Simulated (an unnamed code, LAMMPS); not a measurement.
## Finding the fault: liquid ethanol at 300 K (108 atoms)

Program: the unnamed code. The cell: 24 C, 12 O and 72 H.

input.yaml reads:

```yaml
crystal:
  lattice:
    - [10.51326, 0.0, 0.0]
    - [0.0, 10.51326, 0.0]
    - [0.0, 0.0, 10.51326]
  atoms:
    - { symbol: C, position: [0.08044, 0.64791, 0.97891] }
    - { symbol: C, position: [0.07051, 0.71506, 0.10499] }
    - { symbol: O, position: [0.9984, 0.83295, 0.09284] }
    - { symbol: H, position: [0.12901, 0.70261, 0.91015] }
    - { symbol: H, position: [0.13737, 0.55961, 0.98384] }
    - { symbol: H, position: [0.98071, 0.62861, 0.94779] }
    - { symbol: H, position: [0.0245, 0.65367, 0.1714] }
    - { symbol: H, position: [0.16718, 0.73402, 0.14426] }
    - { symbol: H, position: [0.03886, 0.8807, 0.02093] }
    - { symbol: C, position: [0.27497, 0.15692, 0.91822] }
    - { symbol: C, position: [0.21891, 0.02437, 0.91177] }
    - { symbol: O, position: [0.079, 0.03028, 0.94151] }
    - { symbol: H, position: [0.36736, 0.15371, 0.8665] }
    - { symbol: H, position: [0.22177, 0.21885, 0.85856] }
    - { symbol: H, position: [0.2862, 0.18768, 0.01149] }
    - { symbol: H, position: [0.24166, 0.9857, 0.817] }
    - { symbol: H, position: [0.2751, 0.96642, 0.98164] }
    - { symbol: H, position: [0.03727, 0.08006, 0.87485] }
    [... 84 atom lines left out ...]
    - { symbol: H, position: [0.23239, 0.54997, 0.72854] }
    - { symbol: H, position: [0.27184, 0.65067, 0.60243] }
    - { symbol: H, position: [0.34784, 0.50124, 0.60505] }
    - { symbol: H, position: [0.38396, 0.71212, 0.81891] }
    - { symbol: H, position: [0.46225, 0.5565, 0.81286] }
    - { symbol: H, position: [0.56565, 0.73542, 0.72171] }
kpoints:
  mp_grid: { grid: [1, 1, 1] }
hamiltonian:
  xc: pbe
  dispersion: d4
scf:
  occupations: { method: fixed }
  eigensolver: { kind: { support_functions: { accuracy: medium, spacing: 0.6 } } }
  max_iter: 100
output:
  forces: true
```

Run with:

```bash
dft run input.yaml --threads 4 --pin off --max-ram 8192MiB --backend cpu --events-out ev --progress --plain --runs-dir out
```

Numbers of over 12 decimals in the logs are rounded to 6 here.

What it wrote:

```text
Warning: scf.eigensolver.kind.support_functions: disabling space-group detection — the functions' gradient is summed over unrotated k-points, so no spatial operation reduces the k-mesh or symmetrises the density; time reversal is kept, so that k and −k are solved as one point where they differ and the mesh holds both, and exact exchange and, on two spinor components, a DFT+U term hold to it where the run has them: [...]
Warning: basis.ecutwfc = 464 eV, auto-derived: no grid that the accuracy of the support functions lays serves the files at the lower one that their records recommend; a deck with other species or settings can derive another value
settings of this run that can trade accuracy for cost: scf.eigensolver.kind.support_functions [...]
Engine: dft, x86_64-unknown-linux-gnu
Pseudopotentials: kind: paw
Pseudopotential: C, paw, valence charge 4, recommended cutoff 420 eV (normal), C.paw
Pseudopotential: O, paw, valence charge 6, recommended cutoff 420 eV (normal), O.paw
Pseudopotential: H, paw, valence charge 1, recommended cutoff 420 eV (normal), H.paw
[... 5 lines on functional and potentials left out ...]
Crystal: 108 atoms, lattice volume = 1162.016 Å³
Basis set: ecut = 464 eV, 26193 PW (Γ), exchange–correlation on 150×150×150 points (8 copies of the dense FFT grid, shifted against one another)
Bands: 144, of which v1, the nominal top of the filled ones, is band 120 counted from 1 (119 counted from 0)
Symmetry: 1 space group operations
k-points: 1
[... 7 lines on functional and potentials left out ...]
Initial density: superposition of atomic densities (chi_scale 0.1, normalization cell, long waves 11 % of neutral atoms (reshape's long-wave potential 1.11 eV rms, cloud 1.07 Å wide))
Initial wavefunctions: pseudopotential atomic-orbital guess
Functional: x = pbe(κ = 0.804, μ = 0.219515), c = pbe(β = 0.066725)
SCF iter   1: F=—  HF=-13558.383769 eV  |F-HF|=—  |Δ(HF+E_count)|=         —  Δρ=1.74e-1  dr2=2.85e2  ethr=1.00e-1
preconditioner: auto → Resta (q_TF=auto, 2.098 Å⁻¹)  ε∞=5.8  [insulator: Δε(μ)=0.691 eV  Ē_g=12.835 eV  n_scr=178 (ndim 8)  ℏωp=14.1 eV  f_vac=0.141  ε∞_Penn≈2.2]
SCF iter   2: F=—  HF=-13527.333618 eV  |F-HF|=—  |Δ(HF+E_count)|=    3.11e1  Δρ=5.06e-2  dr2=2.10e1  ethr=1.00e-1
SCF iter   3: F=—  HF=-13542.471693 eV  |F-HF|=—  |Δ(HF+E_count)|=    1.51e1  Δρ=1.64e-2  dr2=5.58e0  ethr=8.74e-3  κ⁻¹=1.0e0(r=1)
SCF iter   4: F=—  HF=-13543.098408 eV  |F-HF|=—  |Δ(HF+E_count)|=   6.27e-1  Δρ=6.37e-3  dr2=1.03e0  ethr=2.32e-3  κ⁻¹=1.6e-1(r=2)
SCF iter   5: F=—  HF=-13543.869308 eV  |F-HF|=—  |Δ(HF+E_count)|=   7.71e-1  Δρ=3.30e-3  dr2=1.84e-1  ethr=4.29e-4  κ⁻¹=2.5e-3(r=3)
SCF iter   6: F=—  HF=-13544.159110 eV  |F-HF|=—  |Δ(HF+E_count)|=   2.90e-1  Δρ=9.64e-4  dr2=2.62e-2  ethr=7.65e-5  κ⁻¹=5.1e-4(r=4)
SCF iter   7: F=—  HF=-13544.233863 eV  |F-HF|=—  |Δ(HF+E_count)|=   7.48e-2  Δρ=5.74e-4  dr2=6.40e-3  ethr=1.09e-5  κ⁻¹=1.3e-4(r=5)
SCF iter   8: F=—  HF=-13544.246641 eV  |F-HF|=—  |Δ(HF+E_count)|=   1.28e-2  Δρ=2.31e-4  dr2=1.01e-3  ethr=2.66e-6  κ⁻¹=1.0e-5(r=6)
SCF iter   9: F=—  HF=-13544.251376 eV  |F-HF|=—  |Δ(HF+E_count)|=   4.73e-3  Δρ=4.75e-5  dr2=9.52e-5  ethr=4.23e-7  κ⁻¹=3.2e-6(r=7)
SCF iter  10: F=—  HF=-13544.254082 eV  |F-HF|=—  |Δ(HF+E_count)|=   2.71e-3  Δρ=2.09e-5  dr2=1.39e-5  ethr=3.96e-8  κ⁻¹=1.9e-6(r=7)
SCF iter  11: F=—  HF=-13544.255851 eV  |F-HF|=—  |Δ(HF+E_count)|=   1.77e-3  Δρ=9.34e-6  dr2=2.51e-6  ethr=5.78e-9  κ⁻¹=2.1e-6(r=7)
SCF iter  12: F=-13544.255851 eV  HF=-13544.255852 eV  |F-HF|=3.80e-8  |Δ(HF+E_count)|=   6.94e-7  Δρ=2.75e-6  dr2=2.81e-7  ethr=1.05e-9
SCF 1 converged in 12 iterations: F = -13544.270901 eV  dr2 = 2.81e-7
[...]
SCF converged after 12 iterations
Stability not checked: this state was not tested for a lower state beside it, because the mixer in use, unlike msr1, does not test its closes by its own steps (another_mixer; see scf.mixing.algorithm and scf.lower_state_search)
Free energy (F): -13544.270901 eV
Harris-Foulkes:  -13544.270901 eV  (|F-HF|=3.80e-8)
Internal energy: -13544.270901 eV  (E = F + TS)
E sigma→0 (E₀):  -13544.270901 eV
Fermi energy:    -0.522931 eV
--- Per-component energies (eV) ---
  E_band       = -2138.918986
  E_kinetic    = 5713.290136
  E_local      = -17830.184435  (includes V_loc(G=0)·N_el)
  E_nonlocal   = 566.275602
  E_softening  = 19.001649  (part of E_nonlocal)
  E_grid_corr  = -81.418589  (part of E_nonlocal)
  E_hartree    = 6649.609407
  E_xc         = -2908.810712
  E_vxc        = -3680.494654  (∫ρ·V_xc dr)
  E_paw        = -3947.023641  (= ΣΔE_a)
  E_vpaw       = -206.985784  (= ΣTr[D̂ρ^β])
  E_aug_tail   = -0.036337  (compensation charges beyond the density's cutoff)
  E_ewald      = -1783.729713
  E_disp       = -3.646159  (pairwise vdW)
  E_smearing   = -0.000000  (= −TS)
  E_closure    = -0.000000  (closes the sum)
  E_support_correction = -0.015050  (second-order, or where that is not computed along the SCF)
  E_support_correction_error = 6.8e-8  (of E_support_correction; not in F)
  Σ components = -13544.270901   (vs F -13544.270901, Δ=0.00e0)
--- Forces (eV/Å), atoms counted from 1 ---
  atom   1  C     -1.32212538    -5.87322866     0.95201984
  atom   2  C     10.47960739    -0.16646386    -7.18405918
  atom   3  O      3.40667156   -11.18562000   -18.95575767
  atom   4  H      0.02594292     1.10221968    -1.48541769
  atom   5  H      0.58311375     1.16315125     2.32108902
  atom   6  H     -0.97624712    -2.01769447    -2.26117161
  atom   7  H     -1.55685914    -1.99530457     2.19672138
  atom   8  H     -2.00829278    -1.02341084     0.96126168
  atom   9  H      1.65803363     1.54574966    -0.17375923
  atom  10  C      1.18662628    -6.60864253    -1.83787921
  atom  11  C     -3.62553486     6.20453686     0.39522760
  atom  12  O      2.59715396    -8.52325242    -4.44954294
  atom  13  H      0.68317626     2.00265855     1.28435877
  atom  14  H     -2.65413942     2.36334575    -1.57162396
[...]
atom 107  H      0.16840287    -0.48589367     1.90240719
  atom 108  H     -0.90282490    -2.02678671     0.30270477
  max |Σ_I F_I| component: 3.78e1 eV/Å
--- Band table (eV) ---
  k-point 0: bands = ["-27.3879", "-26.5534", "-26.4588", "-25.8174", [... 112 levels ...], "-1.2771", "-1.1637", "-1.0421", "-0.5229", "2.5281", "3.1081", "3.4849", "3.5937", "3.6945", "3.8492", "4.0996", "4.1885"]
  guard bands above this table: 16 of the run's 144 bands (output.publish_guard_bands: true publishes all)
settings of this run that can trade accuracy for cost: scf.eigensolver.kind.support_functions [...]
```

Elapsed: 19 s, on 4 threads of Intel Xeon 6975P-C (Granite Rapids), shared host; peak memory 1.5 GiB.

Against a sound run (Kohn-Sham DFT, PBE+D4, PAW (set soft_2), plane waves):

- r.m.s. difference of force components: 4224 meV/Å
- longest difference of force vectors: 28790 meV/Å
- force difference over r.m.s. force: 533.5 %
- energy difference: 4085 meV/atom

Q: Name the fault and the fix.

A grid far too coarse: support_functions.accuracy = "medium" and support_functions.spacing = 0.6.

The fix is to leave the spacing at the level's default.

The run converged all the same, so the exit status doesn't show the fault.

[Logs are printed without paths, hosts, clocks, repeated set-up lines and the standing remarks that a program may print on its own settings, such as how far it seeks lower states.]

[Hosts, paths, dates, database ids (printed as entryN), source tags and the programs' standing remarks are cut or masked in the printed files.]
